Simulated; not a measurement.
# 3-layer In2O2 (AB) in a perpendicular field, part 2 of 4

What dipole does a perpendicular field induce in the 3-layer In2O2 (AB)? A positive field points along +c.

Plane-wave DFT, PBE-D3(BJ), built-in PAW (the session's first sound run).

So far. Step 2 (Relaxing the slab): The lattice constant a goes from 3.292 to 3.486 Å.

### Step 3. Atoms held, field 0, start network

A sawtooth potential applies the field, turning back in the middle of the vacuum. With the dipole correction the typed value is the field outside the slab. The induced dipole is small, so the SCF threshold is tight.

The cell differs from the one that the last finished run ended in (c 70.621 → 34.932 Å).

input.yaml

```yaml
crystal:
  lattice:
    - [3.4862004682, 0.0, 0.0]
    - [-1.7431002341, 3.0191381682, 0.0]
    - [0.0, 0.0, 34.9317716694]
  atoms:
    - { symbol: O, position: [0.3333333333, 0.6666666667, 0.2576451056] }
    - { symbol: In, position: [0.0, 0.0, 0.2790296876] }
    - { symbol: In, position: [0.0, 0.0, 0.3603899371] }
    - { symbol: O, position: [0.3333333333, 0.6666666667, 0.3822763328] }
    - { symbol: O, position: [0.6666666667, 0.3333333333, 0.4395733938] }
    - { symbol: In, position: [0.3333333333, 0.6666666667, 0.4590163811] }
    - { symbol: In, position: [0.3333333333, 0.6666666667, 0.5409836189] }
    - { symbol: O, position: [0.6666666667, 0.3333333333, 0.5604266062] }
    - { symbol: O, position: [0.3333333333, 0.6666666667, 0.6177236672] }
    - { symbol: In, position: [0.0, 0.0, 0.6396100629] }
    - { symbol: In, position: [0.0, 0.0, 0.7209703124] }
    - { symbol: O, position: [0.3333333333, 0.6666666667, 0.7423548944] }
kpoints:
  mp_grid: { grid: [18, 18, 1] }
  band_path:
    path: [[0, 0, 0], [0.5, 0, 0], [0.33333333, 0.33333333, 0], [0, 0, 0]]
    npoints: 16
hamiltonian:
  xc: pbe
  dispersion: d3bj
scf:
  occupations: { method: fermi_dirac, width: 0.05 }
  convergence: { dr2_threshold: 1.0e-10 }
efield:
  axis: 3
  dipole_correction: true
  ramp_position: 0.97
  ramp_width: 0.06
  amplitude: 0
output:
  dos: { projected: true, e_range: [-6, 5] }
  bader: true
  write_potential: true
  write_density: true
  volumetric_format: npy
  elf: true
```

Launch:

```
$ dft run input.yaml --threads 4 --pin off --max-ram 12288MiB --backend cpu --events-out ev --progress --plain --runs-dir out
```

Numbers of over 12 decimals in the logs are rounded to 6 here.

What it wrote:

```text
[...]
Crystal: 12 atoms, lattice volume = 367.668 Å³
Basis set: ecut = 420 eV, 7143 PW (Γ)
Bands: 69, of which v1, the nominal top of the filled ones, is band 57 counted from 1 (56 counted from 0)
Symmetry: 6 space group operations
k-points: 37 of 324 (time reversal used)
[...]
SCF iter   1: F=—  HF=-36992.313957 eV  |F-HF|=—  |Δ(HF+E_count)|=         —  Δρ=5.44e-3  dr2=4.10e-1  ethr=1.77e-3  p=-0.000 e·Å  D=-2.96e-14 V/Å  ΔV_dip=0.00 eV  dr2_dipole=6.63e-8  V_vac-E_F(+/−)=6.06/6.06 eV  ⟨swp⟩=6.8  Hψ=11328  notcnv=0  defer=30
efield: sawtooth ramp at fractional position 0.9700 (set: `efield.ramp_position`, or a place that a band, a saddle search or an elastic batch's reference lends), width 0.0600; the density the first Hamiltonian is built on has a dipole p = -0.000 e·Å; the dipole correction subtracts the counter field D = -2.96e-14 V/Å, which shifts the + side's vacuum level by +0.00 eV against the − side's; the planar-averaged density in the ramp window peaks in size at 2.3e-6 e/Å³
[...]
SCF iter   2: F=—  HF=-36992.334152 eV  |F-HF|=—  |Δ(HF+E_count)|=   2.02e-2  Δρ=9.18e-3  dr2=3.70e-1  ethr=3.60e-4  p=0.000 e·Å  D=1.82e-5 V/Å  ΔV_dip=-0.00 eV  dr2_dipole=2.13e-7  V_vac-E_F(+/−)=5.64/5.64 eV  ⟨swp⟩=3.8  Hψ=5470  notcnv=0  defer=199
[...]
SCF iter  15: F=-36992.259602 eV  HF=-36992.259602 eV  |F-HF|=2.55e-10  |Δ(HF+E_count)|=  6.62e-10  Δρ=8.39e-8  dr2=1.60e-11  ethr=1.00e-12  p=-0.000 e·Å  D=-4.26e-9 V/Å  ΔV_dip=0.00 eV  dr2_dipole=5.27e-16  V_vac-E_F(+/−)=5.72/5.72 eV  ⟨swp⟩=2.3  Hψ=5021  notcnv=0
SCF 1 converged in 15 iterations: F = -36992.259602 eV  dr2 = 1.60e-11
[...]
NSCF: frozen V_eff on 49 k-points
efield: sawtooth ramp at fractional position 0.9700 (kept from the solve that this one continues, or follows in the run), width 0.0600; the density the first Hamiltonian is built on has a dipole p = -0.000 e·Å; the dipole correction subtracts the counter field D = -4.26e-9 V/Å, which shifts the + side's vacuum level by +0.00 eV against the − side's; the planar-averaged density in the ramp window peaks in size at 1.8e-6 e/Å³
[...]
SCF converged after 15 iterations
Free energy (F): -36992.259602 eV
[...]
Internal energy: -36992.247051 eV  (E = F + TS)
E sigma→0 (E₀):  -36992.253326 eV
Entropy (-TS):   -0.012551 eV (-1.046 meV/atom)
Fermi energy:    2.180209 eV
Dipole field:    D = -0.000000 V/Å  (p = -0.000000 e·Å, saw-weighted, corrected)
Work function:   Φ+ = 5.7242 eV   Φ− = 5.7243 eV
Levels:          The Fermi level and band energies are counted from a zero that moves with the ramp; work functions are not
[...]
--- Band table (eV; the first three rows and the last of 37) ---
  k-point 0: bands = [... 53 lower, 0.0862, 0.1234, 0.4668, 1.2656, 1.5894, 2.4469, 3.3364, 4.9481, ... 8 higher]
  k-point 1: bands = [... 53 lower, 0.0651, 0.4517, 0.6873, 1.3666, 1.7856, 2.5035, 3.4037, 5.0286, ... 8 higher]
  k-point 2: bands = [... 53 lower, 0.0029, 0.7464, 0.9240, 1.5437, 2.2422, 2.6992, 3.5989, 5.2499, ... 8 higher]
  k-point 36: bands = [... 53 lower, 0.0820, 1.5312, 1.5350, 2.1938, 4.9104, 4.9141, 5.5078, 6.0574, ... 8 higher]
--- Bader charges: 12 sites ---
  site symbol  charge [e]  shift [e]
     0      O     -1.1661     0.0011
     1     In      1.1703     0.0011
     2     In      1.1392     0.0010
     3      O     -1.1650     0.0010
     4      O     -1.1799     0.0015
     5     In      1.2015     0.0015
     6     In      1.2015     0.0015
     7      O     -1.1799     0.0015
     8      O     -1.1650     0.0010
     9     In      1.1392     0.0010
    10     In      1.1703     0.0011
    11      O     -1.1660     0.0011
  estimated error of the sums over rays = 3.2e-4 e
```

It took 89 s on 4 threads of Arm Neoverse V1, shared host; peak memory 1.6 GiB; 5.9 min of CPU time.

The column dr2 measures how far the density is from self-consistency, as an energy; F and HF (Harris–Foulkes) agree once it is small.

This step gave:

| Item | Value |
| --- | --- |
| energy at zero smearing | -36992.2533 eV |
| work function, upper face | 5.724 eV |
| dipole along the normal | -5.49e-8 e·Å |

The electron's electrostatic potential energy less the Fermi level oscillates, so the rows of the table below give means over windows of 3.13 Å about each position, cut where the curve ends. Its maxima inside the range that stand out by 2 % of the span (Å: eV): 11.2: -3.44, 14.1: -3.24, 17.5: -2.94, 20.8: -3.24, 23.7: -3.44. Its minima: 9.8: -5.38, 12.5: -5.44, 16.2: -5.10, 18.8: -5.10, 22.4: -5.44, 25.2: -5.38.

Running mean over a fixed 2.8 Å (it still follows the layers) of the planar mean; the ramp of the sawtooth is left out. The electron's electrostatic potential energy less the Fermi level by z; means over each step:

z (Å), electron's electrostatic potential energy less the Fermi level (eV) and a bar from the least value:
```
     4.91       5.72 ##############################
     8.04       0.70 ###############
    11.17      -4.47 
    14.30      -4.04 #
    17.43      -4.14 #
    20.56      -4.03 #
    23.69      -4.47 
    26.82       0.46 ###############
    29.95       5.72 ##############################
```

The density of states has structure finer than the step of the table below, so its rows give means over 0.2 eV, whole bins alone (the curve runs from -6 to 1.99 eV). Peaks (eV: height): -3.71: 16.4, -3.19: 17.7, -3.02: 18.0, -2.88: 21.2, -2.75: 16.5, -2.53: 16.9, -0.95: 15.0.

The density of states by energy, zero at the Fermi level; means over each step:

```
energy (eV)  density of states (states/eV a cell)
       -5.8                                  4.37
       -5.6                                  10.5
       -5.4                                  4.85
       -5.2                                  2.75
       -5.0                                  2.09
       -4.8                                  2.05
       -4.6                                  2.76
       -4.4                                  3.33
       -4.2                                  6.27
       -4.0                                  7.74
       -3.8                                  9.73
       -3.6                                  9.76
       -3.4                                  10.7
       -3.2                                  13.8
       -3.0                                  13.1
       -2.8                                  14.0
       -2.6                                  14.9
       -2.4                                  10.9
       -2.2                                  8.41
       -2.0                                  2.43
       -1.8                                0.0952
       -1.6                                 0.303
       -1.4                                 0.646
       -1.2                                  1.35
       -1.0                                  6.82
       -0.8                                  10.2
       -0.6                                  2.16
       -0.4                                  3.33
       -0.2                                  4.20
        0.0                                  1.15
        0.2                                 0.225
        0.4                                 0.560
        0.6                                 0.543
        0.8                                 0.567
        1.0                                 0.603
        1.2                                 0.863
        1.4                                  1.03
        1.6                                  1.14
        1.8                                  2.31
```

Projected DOS per atom over height of the atomic layer and energy from the Fermi level. Layers: O In In O O In In O O In In O from below.

Values in states/eV, 22 rows by 12 columns, each cell a mean:
```
0.15 0.29 0.28 0.15 0.08 0.11 0.11 0.08 0.15 0.28 0.29 0.15
0.08 0.12 0.09 0.09 0.06 0.08 0.08 0.06 0.09 0.09 0.12 0.08
0.06 0.09 0.07 0.06 0.03 0.03 0.03 0.03 0.06 0.07 0.09 0.06
0.05 0.08 0.05 0.04 0.03 0.02 0.02 0.03 0.04 0.05 0.08 0.05
0.03 0.06 0.04 0.04 0.04 0.02 0.02 0.04 0.04 0.04 0.06 0.03
0.02 0.03 0.02 0.03 0.25 0.42 0.42 0.25 0.03 0.02 0.03 0.02
0.06 0.05 0.04 0.08 0.94 0.65 0.65 0.94 0.08 0.04 0.05 0.06
0.80 0.77 0.89 0.64 0.17 0.08 0.08 0.17 0.64 0.89 0.77 0.80
0.69 0.22 0.33 0.54 0.14 0.06 0.06 0.14 0.54 0.33 0.22 0.69
0.08 0.01 0.03 0.07 0.06 0.02 0.02 0.06 0.07 0.03 0.01 0.08
0.01 0.00 0.01 0.01 0.02 0.00 0.00 0.02 0.01 0.01 0.00 0.01
0.23 0.01 0.11 0.62 2.49 0.21 0.21 2.49 0.62 0.11 0.01 0.23
2.66 0.26 0.17 1.44 1.96 0.33 0.33 1.96 1.44 0.17 0.26 2.66
2.38 0.42 0.25 1.72 1.56 0.35 0.35 1.56 1.72 0.25 0.42 2.38
1.96 0.47 0.37 1.80 1.25 0.39 0.39 1.25 1.80 0.37 0.47 1.96
1.12 0.39 0.43 1.67 1.15 0.37 0.37 1.15 1.67 0.43 0.39 1.12
0.75 0.31 0.34 1.21 0.85 0.36 0.36 0.85 1.21 0.34 0.31 0.75
0.37 0.17 0.22 0.62 0.34 0.14 0.14 0.34 0.62 0.22 0.17 0.37
0.21 0.11 0.17 0.40 0.19 0.09 0.09 0.19 0.40 0.17 0.11 0.21
0.28 0.16 0.13 0.28 0.22 0.12 0.12 0.22 0.28 0.13 0.16 0.28
0.82 0.50 0.31 0.63 0.84 0.74 0.74 0.84 0.63 0.31 0.50 0.82
0.45 0.33 0.17 0.25 0.58 0.60 0.60 0.58 0.25 0.17 0.33 0.45
```
Columns: height of the atomic layer (Å) from 9 to 25.9 (not evenly spaced); rows upwards: energy from the Fermi level (eV) from -5.96 to 1.96.

Electronic bands along the path, in eV, zero at the Fermi level:

```
  point  band 54  band 55  band 56  band 57  band 58  band 59  band 60  band 61
      Γ    -2.09    -2.06    -1.71    -0.91    -0.59     0.27     1.16     2.77
halfway    -2.19    -1.00    -0.97    -0.45     1.49     1.58     2.31     3.56
      M    -2.34    -0.88    -0.83    -0.23     1.67     1.70     2.32     3.45
halfway    -2.18    -0.75    -0.74    -0.13     2.18     2.18     2.78     3.88
      K    -2.10    -0.65    -0.65     0.01     2.73     2.73     3.33     3.88
halfway    -2.08    -0.91    -0.90    -0.40     1.98     2.02     2.71     3.91
      Γ    -2.09    -2.06    -1.71    -0.91    -0.59     0.27     1.16     2.77
```

Valence density in the ca plane at fractional y = 0.667, with atoms of O and In within 0.2 Å of it. It is the smooth field of the valence electrons, not physical close to the nuclei.

Ten steps, logarithmic in the rise over the least value, from '0' (0 e/Å³) to '9' (11 e/Å³), each cell a mean:
```
00000000000000000000112322111223211011222110
00000000000000000000112332111233211011222110
00000000000000000000122221111122221111222211
00000000000000000001343221101122333111244432
00000000000000000013676421000124675312478753
00000000000000000015888521000125887422589963
00000000000000000014787421000125787422589863
00000000000000000012454321000123554211356642
00000000000000000001222221111122222111233221
```
Columns run along c (16.0 Å, from fractional 0.04 to 0.50 of the cell), rows up along a (3.5 Å). Atoms in or near the plane, at fractional coordinates: O at (0.26, 0.33), O at (0.38, 0.33), In at (0.46, 0.33).

Electrostatic potential energy in the ca plane at fractional y = 0.667, with atoms of O and In within 0.2 Å of it. With pseudopotentials it is smooth inside the atoms' cores, unlike the true potential.

Values in eV, 5 rows by 16 columns, each cell a mean:
```
  8   8   8   8   8   8   7   3  -6   1   1  -6   4   6   4   5
  8   8   8   8   8   8   8   4  -2   3   2  -2   4   5  -2   1
  8   8   8   8   8   8   8 -14  -5   5   5  -7 -13   1 -31 -17
  8   8   8   8   8   8   8 -24 -11   6   6 -13 -22  -1 -36 -22
  8   8   8   8   8   8   8   2   0   4   4   0   2   4 -13  -5
```
Columns run along c (16.0 Å, from fractional 0.04 to 0.50 of the cell; values clipped at the 3rd and 97th percentile), rows up along a (3.5 Å). Atoms in or near the plane, at fractional coordinates: O at (0.26, 0.33), O at (0.38, 0.33), In at (0.46, 0.33).

ELF in the ca plane at fractional y = 0.667, with atoms of O and In within 0.2 Å of it. It is the smooth field of the valence electrons, not physical close to the nuclei.

Ten even steps from '0' (0.00) to '9' (0.85), each cell a mean:
```
00000000000000000000111223454322110013542111
00000000000000000000012233454332110014553110
00000000000000000001221122444221121002322122
00000000000000000135775311222113676201122224
00000000000000001369999731000137999711210123
00000000000000001479847841000159759931200023
00000000000000001479978841000148879821210023
00000000000000001257998521111125898510122233
00000000000000000013443212333212343101212223
```
Columns run along c (16.0 Å, from fractional 0.04 to 0.50 of the cell), rows up along a (3.5 Å). Atoms in or near the plane, at fractional coordinates: O at (0.26, 0.33), O at (0.38, 0.33), In at (0.46, 0.33).

The work function of the upper face is 5.72 eV.

### Step 4. Atoms held, field 0.05 V/Å

input.yaml, as its differences from that of step 3:

```diff
@@ -34,6 +34,4 @@
   ramp_width: 0.06
-  amplitude: 0
+  amplitude: 0.05
 output:
-  dos: { projected: true, e_range: [-6, 5] }
-  bader: true
   write_potential: true
@@ -41,2 +39 @@
   volumetric_format: npy
-  elf: true
```

What it wrote:

```text
[...]
Crystal: 12 atoms, lattice volume = 367.668 Å³
Basis set: ecut = 420 eV, 7143 PW (Γ)
Bands: 69, of which v1, the nominal top of the filled ones, is band 57 counted from 1 (56 counted from 0)
Symmetry: 6 space group operations
k-points: 37 of 324 (time reversal used)
[...]
k-point 0: bands = [... 53 lower, 0.0868, 0.1228, 0.4671, 1.2646, 1.5902, 2.4468, 3.3364, 4.9456, ... 8 higher]
  k-point 1: bands = [... 53 lower, 0.0657, 0.4509, 0.6878, 1.3661, 1.7860, 2.5035, 3.4036, 5.0260, ... 8 higher]
  k-point 2: bands = [... 53 lower, 0.0035, 0.7451, 0.9250, 1.5436, 2.2418, 2.6995, 3.5988, 5.2473, ... 8 higher]
  k-point 36: bands = [... 53 lower, 0.0819, 1.5151, 1.5510, 2.1936, 4.8946, 4.9298, 5.5076, 6.0398, ... 8 higher]
[key lines of the parts left out:]
SCF converged after 17 iterations
Free energy (F): -36992.260874 eV
Fermi energy:    2.180020 eV
Dipole field:    D = 0.025047 V/Å  (p = 0.050891 e·Å, saw-weighted, corrected)
```

Elapsed: 70 s, on 4 threads; peak memory 1.4 GiB; 4.6 min of CPU time.

The dipole is 0.0509 e·Å.

### Step 5. Single point, field -0.05 V/Å

input.yaml, as its differences from that of step 4:

```diff
@@ -34,3 +34,3 @@
   ramp_width: 0.06
-  amplitude: 0.05
+  amplitude: -0.05
 output:
```

What it wrote:

```text
[...]
Crystal: 12 atoms, lattice volume = 367.668 Å³
Basis set: ecut = 420 eV, 7143 PW (Γ)
Bands: 69, of which v1, the nominal top of the filled ones, is band 57 counted from 1 (56 counted from 0)
Symmetry: 6 space group operations
k-points: 37 of 324 (time reversal used)
[...]
k-point 0: bands = [... 53 lower, 0.0868, 0.1228, 0.4671, 1.2646, 1.5902, 2.4468, 3.3364, 4.9456, ... 8 higher]
  k-point 1: bands = [... 53 lower, 0.0657, 0.4509, 0.6878, 1.3661, 1.7860, 2.5035, 3.4036, 5.0260, ... 8 higher]
  k-point 2: bands = [... 53 lower, 0.0035, 0.7451, 0.9250, 1.5436, 2.2418, 2.6995, 3.5988, 5.2473, ... 8 higher]
  k-point 36: bands = [... 53 lower, 0.0819, 1.5151, 1.5510, 2.1936, 4.8946, 4.9298, 5.5076, 6.0398, ... 8 higher]
[key lines of the parts left out:]
SCF converged after 17 iterations
Free energy (F): -36992.260874 eV
Fermi energy:    2.180020 eV
Dipole field:    D = -0.025047 V/Å  (p = -0.050891 e·Å, saw-weighted, corrected)
```

The job ended after 71 s (4 threads; peak memory 1.4 GiB).

The dipole is -0.0509 e·Å.

### Step 6. Atoms held, field 0.1 V/Å

input.yaml, as its differences from that of step 5:

```diff
@@ -32,5 +32,5 @@
   dipole_correction: true
-  ramp_position: 0.97
-  ramp_width: 0.06
-  amplitude: -0.05
+  ramp_position: 0.9534
+  ramp_width: 0.0932
+  amplitude: 0.1
 output:
```

What it wrote:

```text
[...]
Crystal: 12 atoms, lattice volume = 367.668 Å³
Basis set: ecut = 420 eV, 7143 PW (Γ)
Bands: 69, of which v1, the nominal top of the filled ones, is band 57 counted from 1 (56 counted from 0)
Symmetry: 6 space group operations
k-points: 37 of 324 (time reversal used)
[...]
k-point 0: bands = [... 53 lower, 0.0885, 0.1210, 0.4680, 1.2616, 1.5927, 2.4467, 3.3363, 4.9384, ... 8 higher]
  k-point 1: bands = [... 53 lower, 0.0673, 0.4487, 0.6891, 1.3645, 1.7869, 2.5036, 3.4035, 5.0187, ... 8 higher]
  k-point 2: bands = [... 53 lower, 0.0051, 0.7413, 0.9278, 1.5433, 2.2406, 2.7005, 3.5987, 5.2399, ... 8 higher]
  k-point 36: bands = [... 53 lower, 0.0817, 1.4972, 1.5686, 2.1931, 4.8770, 4.9471, 5.5070, 6.0221, ... 8 higher]
[key lines of the parts left out:]
SCF converged after 17 iterations
Free energy (F): -36992.264691 eV
Fermi energy:    2.179450 eV
Dipole field:    D = 0.050093 V/Å  (p = 0.101783 e·Å, saw-weighted, corrected)
```

Wall time 70 s (4 threads); peak memory 1.4 GiB.

The dipole is 0.102 e·Å.

### Step 7. Single point, field 0.2 V/Å

input.yaml, as its differences from that of step 6:

```diff
@@ -34,3 +34,3 @@
   ramp_width: 0.0932
-  amplitude: 0.1
+  amplitude: 0.2
 output:
```

What it wrote:

```text
[...]
Crystal: 12 atoms, lattice volume = 367.668 Å³
Basis set: ecut = 420 eV, 7143 PW (Γ)
Bands: 69, of which v1, the nominal top of the filled ones, is band 57 counted from 1 (56 counted from 0)
Symmetry: 6 space group operations
k-points: 37 of 324 (time reversal used)
[...]
k-point 0: bands = [... 53 lower, 0.0934, 0.1138, 0.4713, 1.2501, 1.6022, 2.4462, 3.3358, 4.9134, ... 8 higher]
  k-point 1: bands = [... 53 lower, 0.0723, 0.4399, 0.6941, 1.3583, 1.7906, 2.5041, 3.4030, 4.9935, ... 8 higher]
  k-point 2: bands = [... 53 lower, 0.0103, 0.7273, 0.9382, 1.5420, 2.2356, 2.7044, 3.5982, 5.2139, ... 8 higher]
  k-point 36: bands = [... 53 lower, 0.0807, 1.4610, 1.6036, 2.1910, 4.8414, 4.9814, 5.5049, 5.9863, ... 8 higher]
[key lines of the parts left out:]
SCF converged after 17 iterations
Free energy (F): -36992.279959 eV
Fermi energy:    2.177188 eV
Dipole field:    D = 0.100193 V/Å  (p = 0.203579 e·Å, saw-weighted, corrected)
```

Run time: 72 s. Hardware: 4 threads; peak memory 1.4 GiB; 4.7 min of CPU time.

The dipole is 0.204 e·Å.

### Step 8. Single point, field 0.3 V/Å

input.yaml, as its differences from that of step 7:

```diff
@@ -32,6 +32,8 @@
   dipole_correction: true
-  ramp_position: 0.9534
-  ramp_width: 0.0932
-  amplitude: 0.2
+  ramp_position: 0.9514
+  ramp_width: 0.0973
+  amplitude: 0.3
 output:
+  dos: { projected: true, e_range: [-6, 5] }
+  bader: true
   write_potential: true
@@ -39 +41,2 @@
   volumetric_format: npy
+  elf: true
```

What it wrote:

```text
[...]
Crystal: 12 atoms, lattice volume = 367.668 Å³
Basis set: ecut = 420 eV, 7143 PW (Γ)
Bands: 69, of which v1, the nominal top of the filled ones, is band 57 counted from 1 (56 counted from 0)
Symmetry: 6 space group operations
k-points: 37 of 324 (time reversal used)
[...]
0      O     -1.1759     0.0011
     1     In      1.1614     0.0011
     2     In      1.1419     0.0010
     3      O     -1.1636     0.0010
     4      O     -1.1811     0.0015
     5     In      1.1994     0.0015
     6     In      1.2039     0.0015
     7      O     -1.1786     0.0015
     8      O     -1.1665     0.0010
     9     In      1.1360     0.0010
    10     In      1.1792     0.0011
    11      O     -1.1561     0.0011
  estimated error of the sums over rays = 3.1e-4 e
[key lines of the parts left out:]
SCF converged after 17 iterations
Free energy (F): -36992.305407 eV
Fermi energy:    2.173223 eV
Dipole field:    D = 0.150308 V/Å  (p = 0.305404 e·Å, saw-weighted, corrected)
```

Wall time 98 s (4 threads); peak memory 1.5 GiB.

The dipole is 0.305 e·Å.

(Continued in part 3 of 4.)

[Logs are printed without paths, hosts, clocks, repeated set-up lines and the standing remarks that a program may print on its own settings, such as how far it seeks lower states.]

[Hosts, paths, dates, database ids (printed as entryN), source tags and the programs' standing remarks are cut or masked in the printed files.]

[Maps of the electrostatic potential energy from the program leave out the sawtooth potential of an applied field or a dipole correction, so their vacuum need not be flat; planar profiles and work functions include it.]
